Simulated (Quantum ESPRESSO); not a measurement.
# MnI2: which magnetic order is lowest, part 2 of 3

Does MnI2 prefer parallel or opposed moments, or none?

Quantum ESPRESSO 7.5; LDA with U = 5 eV on Mn d (ortho-atomic projectors); plane waves with GBRV 1.5 LDA potentials, no spin-orbit coupling.

So far: Set-up; Run 1, typed as ferro +.

The database entry behind the starting cell has ideal inner coordinates that were not refined, so it need not match the best structure at ambient conditions.

## Step 3: Run 2 (antiferro q=(0,1/2,0) +−)

The cell is doubled to 6 atoms to hold this order. The wavevector q is in fractions of the reciprocal vectors of the crystal's primitive cell, as the cells of these inputs are built from it; moments change sign between cells as cos(2π q·R).

The input, pw.in:

```
&CONTROL
  calculation = 'scf'
  prefix = 'pwscf'
  outdir = './tmp'
  pseudo_dir = './pseudo'
  disk_io = 'nowf'
/
&SYSTEM
  ibrav = 0
  nat = 6
  ntyp = 3
  ecutwfc = 40
  ecutrho = 280
  nbnd = 39
  occupations = 'smearing'
  smearing = 'fd'
  degauss = 0.00367493
  nspin = 2
  starting_magnetization(1) = 0.3
  starting_magnetization(2) = -0.3
  starting_magnetization(3) = 0
/
&ELECTRONS
  conv_thr = 1.2d-08
  electron_maxstep = 150
  mixing_beta = 0.3
/
ATOMIC_SPECIES
Mn1    54.9380 mn_lda_v1.5.uspp.F.UPF
Mn2    54.9380 mn_lda_v1.5.uspp.F.UPF
I     126.9045 i_lda_v1.uspp.F.UPF
CELL_PARAMETERS angstrom
   4.1600000000    0.0000000000    0.0000000000
  -4.1600000000    7.2053313594    0.0000000000
   0.0000000000    0.0000000000    6.8200000000
ATOMIC_POSITIONS crystal
Mn1     0.0000000000    0.0000000000    0.0000000000
Mn2     0.0000000000    0.5000000000    0.0000000000
I       0.3333333333    0.3333333334    0.2500000000
I       0.3333333333    0.8333333333    0.2500000000
I       0.6666666667    0.1666666666    0.7500000000
I       0.6666666667    0.6666666666    0.7500000000
K_POINTS automatic
6 3 6 0 0 0
HUBBARD {ortho-atomic}
U Mn1-3d 5.0000
U Mn2-3d 5.0000
```

Started as:

```console
> OMP_NUM_THREADS=1 mpirun -n 2 pw.x -nk 2 -in pw.in > pw.out
```

The program printed:

```text
[banner, memory and clock lines left out]
Program PWSCF v.7.5 starts

     Message from routine setup:
     using ibrav=0 with symmetry is DISCOURAGED, use correct ibrav instead

     bravais-lattice index     =            0
     lattice parameter (alat)  =       7.8613  a.u.
     unit-cell volume          =    1379.5208 (a.u.)^3
     number of atoms/cell      =            6
     number of atomic types    =            3
     number of electrons       =        58.00
     number of Kohn-Sham states=           39
     kinetic-energy cutoff     =      40.0000  Ry
     charge density cutoff     =     280.0000  Ry
     scf convergence threshold =      1.2E-08
     mixing beta               =       0.3000
     number of iterations used =            8  plain     mixing
     Exchange-correlation= SLA  PZ   NOGX NOGC
                           (   1   1   0   0   0   0   0)
     Hubbard projectors: ortho-atomic
     Hubbard parameters of DFT+U (Dudarev formulation) in eV:
     U(Mn1-3d) =  5.0000
     U(Mn2-3d) =  5.0000

     Internal variables: lda_plus_u =T, lda_plus_u_kind = 0

     Internal variables: orbital_resolved =F, hub_pot_fix =F, apply_U = F

     celldm(1)=   7.861261  celldm(2)=   0.000000  celldm(3)=   0.000000
     celldm(4)=   0.000000  celldm(5)=   0.000000  celldm(6)=   0.000000

     crystal axes: (cart. coord. in units of alat)
               a(1) = (   1.000000   0.000000   0.000000 )
               a(2) = (  -1.000000   1.732051   0.000000 )
               a(3) = (   0.000000   0.000000   1.639423 )

     reciprocal axes: (cart. coord. in units 2 pi/alat)
               b(1) = (  1.000000  0.577350 -0.000000 )
               b(2) = (  0.000000  0.577350  0.000000 )
               b(3) = (  0.000000 -0.000000  0.609971 )

     PseudoPot. # 1 for Mn read from file:
     mn_lda_v1.5.uspp.F.UPF
     Pseudo is Ultrasoft + core correction, Zval = 15.0

     PseudoPot. # 2 for Mn read from file:
     mn_lda_v1.5.uspp.F.UPF
     Pseudo is Ultrasoft + core correction, Zval = 15.0

     PseudoPot. # 3 for I  read from file:
     i_lda_v1.uspp.F.UPF
     Pseudo is Ultrasoft + core correction, Zval =  7.0

     atomic species   valence    mass     pseudopotential
     Mn1              15.00    54.93800     Mn( 1.00)
     Mn2              15.00    54.93800     Mn( 1.00)
     I                 7.00   126.90450     I ( 1.00)

     Starting magnetic structure
     atomic species   magnetization
     Mn1             0.300
     Mn2            -0.300
     I               0.000

      4 Sym. Ops., with inversion, found

   Cartesian axes

     site n.     atom                  positions (alat units)
         1        Mn1    tau(   1) = (   0.0000000   0.0000000   0.0000000  )
         2        Mn2    tau(   2) = (  -0.5000000   0.8660254   0.0000000  )
         3        I      tau(   3) = (  -0.0000000   0.5773503   0.4098558  )
         4        I      tau(   4) = (  -0.5000000   1.4433757   0.4098558  )
         5        I      tau(   5) = (   0.5000000   0.2886751   1.2295673  )
         6        I      tau(   6) = (   0.0000000   1.1547005   1.2295673  )

     number of k points=    40  Fermi-Dirac smearing, width (Ry)=  0.0037
                       cart. coord. in units 2pi/alat
        k(    1) = (   0.0000000   0.0000000   0.0000000), wk =   0.0092593
        k(    2) = (   0.0000000   0.0000000   0.1016618), wk =   0.0185185
        k(    3) = (   0.0000000   0.0000000   0.2033236), wk =   0.0185185
        k(    4) = (   0.0000000   0.0000000  -0.3049853), wk =   0.0092593
        k(    5) = (   0.0000000   0.1924501   0.0000000), wk =   0.0185185
        [... 35 further k-points ...]

     Dense  grid:   109049 G-vectors     FFT dimensions: (  45,  90,  72)

     Smooth grid:    47231 G-vectors     FFT dimensions: (  32,  64,  54)

     Check: negative core charge=   -0.000014
     Generating pointlists ...
     new r_m :   0.2921 (alat units)  2.2960 (a.u.) for type    1
     new r_m :   0.2921 (alat units)  2.2960 (a.u.) for type    2
     new r_m :   0.2921 (alat units)  2.2960 (a.u.) for type    3

     Initial potential from superposition of free atoms

     starting charge      56.9995, renormalised to      58.0000

     STARTING HUBBARD OCCUPATIONS:

     =================== HUBBARD OCCUPATIONS ===================
     ------------------------ ATOM    1 ------------------------
     Tr[ns(  1)] (up, down, total) =   5.00000  0.00000  5.00000
     Atomic magnetic moment for atom   1 =   5.00000
     [... lines left out ...]
     ------------------------ ATOM    2 ------------------------
     Tr[ns(  2)] (up, down, total) =   0.00000  5.00000  5.00000
     Atomic magnetic moment for atom   2 =  -5.00000
     [... lines left out ...]
     Number of occupied Hubbard levels =   10.0000

     Atomic wfc used for Hubbard projectors are orthogonalized

     Starting wfcs are   42 randomized atomic wfcs

     Self-consistent Calculation

     iteration #  1     ecut=    40.00 Ry     beta= 0.30
     Davidson diagonalization with overlap
     ethr =  1.00E-02,  avg # of iterations =  4.2

     =================== HUBBARD OCCUPATIONS ===================
     ------------------------ ATOM    1 ------------------------
     Tr[ns(  1)] (up, down, total) =   4.97060  0.13948  5.11008
     Atomic magnetic moment for atom   1 =   4.83111
     [... lines left out ...]
     ------------------------ ATOM    2 ------------------------
     Tr[ns(  2)] (up, down, total) =   0.13948  4.97059  5.11006
     Atomic magnetic moment for atom   2 =  -4.83111
     [... lines left out ...]
     Number of occupied Hubbard levels =   10.2201

     Threshold (ethr) on eigenvalues was too large:
     Diagonalizing with lowered threshold

     Davidson diagonalization with overlap
     ethr =  6.39E-04,  avg # of iterations =  2.0

     total energy              =    -681.03799352 Ry
     estimated scf accuracy    <       0.39948900 Ry

     total magnetization       =     0.00 Bohr mag/cell
     absolute magnetization    =     9.80 Bohr mag/cell

     iteration #  2     ecut=    40.00 Ry     beta= 0.30
     Davidson diagonalization with overlap
     ethr =  6.89E-04,  avg # of iterations =  2.8

     total energy              =    -681.09632177 Ry
     estimated scf accuracy    <       0.05033620 Ry

     total magnetization       =     0.00 Bohr mag/cell
     absolute magnetization    =     9.76 Bohr mag/cell

     [... further iterations left out ...]

     iteration #  9     ecut=    40.00 Ry     beta= 0.30
     Davidson diagonalization with overlap
     ethr =  3.70E-10,  avg # of iterations =  2.3

     negative rho (up, down):  4.919E-04 4.919E-04

     total energy              =    -681.10939872 Ry
     estimated scf accuracy    <       0.00000003 Ry

     total magnetization       =    -0.00 Bohr mag/cell
     absolute magnetization    =     9.80 Bohr mag/cell

     iteration # 10     ecut=    40.00 Ry     beta= 0.30
     Davidson diagonalization with overlap
     ethr =  4.54E-11,  avg # of iterations =  4.0

     negative rho (up, down):  4.917E-04 4.917E-04

     Magnetic moment per site  (integrated on atomic sphere of radius R)
     atom   1 (R=0.292)  charge= 13.5406  magn=  4.6446
     atom   2 (R=0.292)  charge= 13.5406  magn= -4.6446
     atom   3 (R=0.292)  charge=  4.7302  magn= -0.0113
     atom   4 (R=0.292)  charge=  4.7302  magn=  0.0113
     atom   5 (R=0.292)  charge=  4.7302  magn=  0.0113
     atom   6 (R=0.292)  charge=  4.7302  magn= -0.0113

     End of self-consistent calculation

     =================== HUBBARD OCCUPATIONS ===================
     ------------------------ ATOM    1 ------------------------
     Tr[ns(  1)] (up, down, total) =   4.99148  0.23356  5.22504
     Atomic magnetic moment for atom   1 =   4.75792
     [... lines left out ...]
     ------------------------ ATOM    2 ------------------------
     Tr[ns(  2)] (up, down, total) =   0.23356  4.99148  5.22504
     Atomic magnetic moment for atom   2 =  -4.75792
     [... lines left out ...]
     Number of occupied Hubbard levels =   10.4501

     [... lines left out ...]
     the Fermi energy is     5.2323 ev

!    total energy              =    -681.10939873 Ry
     estimated scf accuracy    <          5.5E-09 Ry
     smearing contrib. (-TS)   =      -0.00000000 Ry
     internal energy E=F+TS    =    -681.10939873 Ry

     The total energy is F=E-TS. E is the sum of the following terms:
     one-electron contribution =    -409.25350119 Ry
     hartree contribution      =     220.10311723 Ry
     xc contribution           =    -242.37063424 Ry
     ewald contribution        =    -249.67059268 Ry
     Hubbard energy            =       0.08221214 Ry

     total magnetization       =     0.00 Bohr mag/cell
     absolute magnetization    =     9.80 Bohr mag/cell

     convergence has been achieved in  10 iterations
```

Run time: 2.7 min. Hardware: 2 MPI ranks of Arm Neoverse V2, shared host; peak memory 0.93 GiB.

Spin moment in the atom's sphere by atom:

```tsv
atom	spin moment in the atom's sphere (μB)
Mn1	4.64
Mn2	-4.64
I3	-0.01
I4	0.01
I5	0.01
I6	-0.01
```

Read from the output:

```
smearing term TS       : 6.34e-11 eV
magnetization          : 0 μB
absolute magnetization : 9.8 μB
final state            : antiferromagnetic
```

Spin density in the bc plane at fractional x = 0.000, with atoms of Mn within 0.2 Å of it.

Values in e/Å³, 10 rows by 16 columns, each cell a mean:
```
 2.9  0.5  0.1  0.0  0.0  0.0 -0.2 -2.0 -2.9 -0.5 -0.1  0.0  0.0  0.0  0.2  1.9
 0.1  0.1  0.0  0.0  0.0  0.0  0.0 -0.1 -0.1 -0.1  0.0  0.0  0.0  0.0  0.0  0.1
 0.0  0.0  0.0  0.0  0.0  0.0  0.0  0.0  0.0  0.0  0.0  0.0  0.0  0.0  0.0  0.0
 0.0  0.0  0.0  0.0  0.0  0.0  0.0  0.0  0.0  0.0  0.0  0.0  0.0  0.0  0.0  0.0
 0.0  0.0  0.0  0.0  0.0  0.0  0.0  0.0  0.0  0.0  0.0  0.0  0.0  0.0  0.0  0.0
 0.0  0.0  0.0  0.0  0.0  0.0  0.0  0.0  0.0  0.0  0.0  0.0  0.0  0.0  0.0  0.0
 0.0  0.0  0.0  0.0  0.0  0.0  0.0  0.0  0.0  0.0  0.0  0.0  0.0  0.0  0.0  0.0
 0.0  0.0  0.0  0.0  0.0  0.0  0.0  0.0  0.0  0.0  0.0  0.0  0.0  0.0  0.0  0.0
 0.3  0.1  0.0  0.0  0.0  0.0 -0.1 -0.3 -0.3 -0.1  0.0  0.0  0.0  0.0  0.1  0.3
 4.4  0.8  0.1  0.0  0.0  0.0 -0.3 -3.1 -4.4 -0.8 -0.1  0.0  0.0  0.0  0.3  3.0
```
Columns run along b (8.3 Å), rows up along c (6.8 Å). Atoms in or near the plane, at fractional coordinates: Mn at (0.00, 0.00), Mn at (0.50, 0.00).

Valence density in the bc plane at fractional x = 0.000, with atoms of Mn within 0.2 Å of it. It is the smooth field of the valence electrons, not physical close to the nuclei.

Ten steps, logarithmic in the rise over the least value, from '_' (0 e/Å³) to '@' (16 e/Å³), each cell a mean:
```
@@%%--..________..--%%@@@@**::..______..::++@@
**==::............::==**++--..............--++
::....................::......................
____......::::......________....::::::....____
______....::::....__________....::::::....____
______............____________....::....______
________........________________......________
______________________________________________
______________________________________________
______________________________________________
__________________________________..__________
________........______________..........______
______....::::....__________....::::::....____
______..::::::::..__________....::::::....____
..........::::....................::..........
--::................::----::..............::--
%%**::............--**%%##==..............==##
@@%%==..________..==%%@@@@**::..______..::**@@
```
Columns run along b (8.3 Å), rows up along c (6.8 Å). Atoms in or near the plane, at fractional coordinates: Mn at (0.00, 0.00), Mn at (0.50, 0.00).

## Step 4: Start 3: no spin polarisation

The input, pw.in:

```
&CONTROL
  calculation = 'scf'
  prefix = 'pwscf'
  outdir = './tmp'
  pseudo_dir = './pseudo'
  disk_io = 'nowf'
/
&SYSTEM
  ibrav = 0
  nat = 3
  ntyp = 2
  ecutwfc = 40
  ecutrho = 280
  nbnd = 22
  occupations = 'smearing'
  smearing = 'fd'
  degauss = 0.00367493
/
&ELECTRONS
  conv_thr = 6d-09
  electron_maxstep = 150
  mixing_beta = 0.3
/
ATOMIC_SPECIES
Mn     54.9380 mn_lda_v1.5.uspp.F.UPF
I     126.9045 i_lda_v1.uspp.F.UPF
CELL_PARAMETERS angstrom
   4.1600000000    0.0000000000    0.0000000000
  -2.0800000000    3.6026656797    0.0000000000
   0.0000000000    0.0000000000    6.8200000000
ATOMIC_POSITIONS crystal
Mn      0.0000000000    0.0000000000    0.0000000000
I       0.3333333333    0.6666666667    0.2500000000
I       0.6666666667    0.3333333333    0.7500000000
K_POINTS automatic
6 6 6 0 0 0
HUBBARD {ortho-atomic}
U Mn-3d 5.0000
```

The program printed:

```text
     [... lines left out ...]
Program PWSCF v.7.5 starts
     [... lines left out ...]
     number of atoms/cell      =            3
     [... lines left out ...]
     number of electrons       =        29.00
     number of Kohn-Sham states=           22
     kinetic-energy cutoff     =      40.0000  Ry
     charge density cutoff     =     280.0000  Ry
     scf convergence threshold =      6.0E-09
     [... lines left out ...]
     12 Sym. Ops., with inversion, found
     [... lines left out ...]
     number of k points=    34  Fermi-Dirac smearing, width (Ry)=  0.0037
     [... lines left out ...]
     iteration # 19     ecut=    40.00 Ry     beta= 0.30
     [... lines left out ...]
     Tr[ns(  1)] =   5.67381
     [... lines left out ...]
     the Fermi energy is     3.9288 ev
!    total energy              =    -340.19234261 Ry
     estimated scf accuracy    <          7.8E-10 Ry
     smearing contrib. (-TS)   =      -0.00360208 Ry
     [... lines left out ...]
     convergence has been achieved in  19 iterations
```

Run time: 27 s. Hardware: 2 MPI ranks; peak memory 0.35 GiB.

Read from the output:

```
smearing term TS : 0.04901 eV
final state      : non-magnetic (no spin polarisation)
```

## Step 5: What a mistake does

As a test, an input with a fault in it is run.

Changes to pw.in since step 4:

```diff
@@ -13,6 +13,8 @@
   ecutrho = 280
-  nbnd = 22
+  nbnd = 24
   occupations = 'smearing'
   smearing = 'fd'
-  degauss = 0.00367493
+  nspin = 2
+  starting_magnetization(1) = 0.3
+  starting_magnetization(2) = 0
 /
@@ -20,3 +22,3 @@
   conv_thr = 6d-09
-  electron_maxstep = 150
+  electron_maxstep = 60
   mixing_beta = 0.3
```

The program printed:

```text
     [... lines left out ...]
Program PWSCF v.7.5 starts
     Error in routine  set_occupations (1):
      smearing requires a value for gaussian broadening (degauss)
 %%%%%%%%%%%%%%%%%%%%%%%%%%%%%%%%%%%%%%%%%%%%%%%%%%%%%%%%%%%%%%%%%%%%%%%%%%%%%%
     stopping ...
```

Wall time 0.49 s (2 MPI ranks); peak memory 0.08 GiB.

The program refused the input before any cycle.

The program's message: “set_occupations (1): smearing requires a value for gaussian broadening (degauss)”

The fault put into the input: smearing without a width.

## Step 6: Ranking

An order is kept where moments of 0.15 μB or more survive with the typed signs; meshes match where a doubled cell samples the same k points as the first cell.

Orders:

```tsv
start	final state	typed order kept	energy over the lowest (meV a seeded atom)	largest site moment (μB)	net moment (μB a cell of the first run)	mesh matched	CPU time (s)
ferro +	ferromagnetic	yes	0	4.655	5	yes	68.85
antiferro q=(0,1/2,0) +-	antiferromagnetic	yes	2.577	4.645	0	yes	322
no spin polarisation	non-magnetic	-	4933	0	0	yes	54.85
```

[end of part 2 of 3]

[Logs and program files are shortened in this print: banners, set-up blocks, solver, clock and traceback lines can be left out without a mark of their own.]

[Logs are printed without paths, hosts, clocks, repeated set-up lines and the standing remarks that a program may print on its own settings, such as how far it seeks lower states.]

[Hosts, paths, dates, database ids (printed as entryN), source tags and the programs' standing remarks are cut or masked in the printed files.]

[Where a cell is said to come from a database of computed structures, the database is the Materials Project.]
